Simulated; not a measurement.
# Calculated records

```cif
data_hgh2
_symmetry_space_group_name_H-M 'P-3m1'
_symmetry_Int_Tables_number 164
_cell_length_a 3.2683
_cell_length_b 3.2683
_cell_length_c 5.4058
_cell_angle_alpha 90.000
_cell_angle_beta 90.000
_cell_angle_gamma 120.000
_cell_volume 50.01
loop_
_atom_site_label
_atom_site_type_symbol
_atom_site_symmetry_multiplicity
_atom_site_Wyckoff_symbol
_atom_site_fract_x
_atom_site_fract_y
_atom_site_fract_z
_atom_site_occupancy
Hg1 Hg 1 a 0.00000 0.00000 0.00000 1
H1 H 2 d 0.33333 0.66667 0.17360 1
_calc_subject 'HgH2 (model cell, started as CdI2 type): phonons and vibrational spectra'
_calc_method 'DFT PBE, scalar-relativistic, plane waves, PAW'
_calc_program 'unnamed code'
_calc_settings_of_one_run 'cutoff 420 eV, 12×12×8 k-mesh, 3×3×2 q-mesh, Methfessel-Paxton occupations, smearing width 0.15 eV'
_calc_cost '2 runs, 2.5 min in all on 4 threads of Intel Xeon Platinum 8488C (Sapphire Rapids), shared host (the runs of this entry)'
_calc_notes 'The structure was built from a prototype and need not be the compound’s stable phase. The program’s warnings: eigensolver not converged, phonon interpolation lacks quadrupole term and rigid motions above zero. With no gap, or one that is small against the smearing, the frequencies hang on the k mesh and the smearing, most of all near Kohn anomalies. Spin-orbit coupling is left out, which can matter for the heavy elements here. A phonon run warned that its eigensolver left some bands unconverged in a pass. The starting cell was built on a prototype and not taken from a measurement, so the phase need not exist. These are harmonic frequencies at zero temperature: anharmonic shifts, linewidths and thermal expansion are left out.'
_calc_space_group_within_0p01_a 'P-3m1'
_calc_volume_per_atom '16.7 Å³'
_calc_electronic_character 'no gap on this mesh'
_calc_highest_optical_mode_at_the_zone_centre_no_lo_to_term '899 cm⁻¹'
_calc_lowest_optical_zone_centre_mode '-634 cm⁻¹'
_calc_lowest_mode_on_the_q_mesh_acoustic_modes_at_gamma_apart '-841 cm⁻¹'
_calc_highest_frequency_on_the_path_or_at_a_solved_wavevector '904 cm⁻¹'
_calc_imaginary_modes_on_the_3x3x2_q_mesh 'yes'
```

[Logs are printed without paths, hosts, clocks, repeated set-up lines and the standing remarks that a program may print on its own settings, such as how far it seeks lower states.]

[Hosts, paths, dates, database ids (printed as entryN), source tags and the programs' standing remarks are cut or masked in the printed files.]
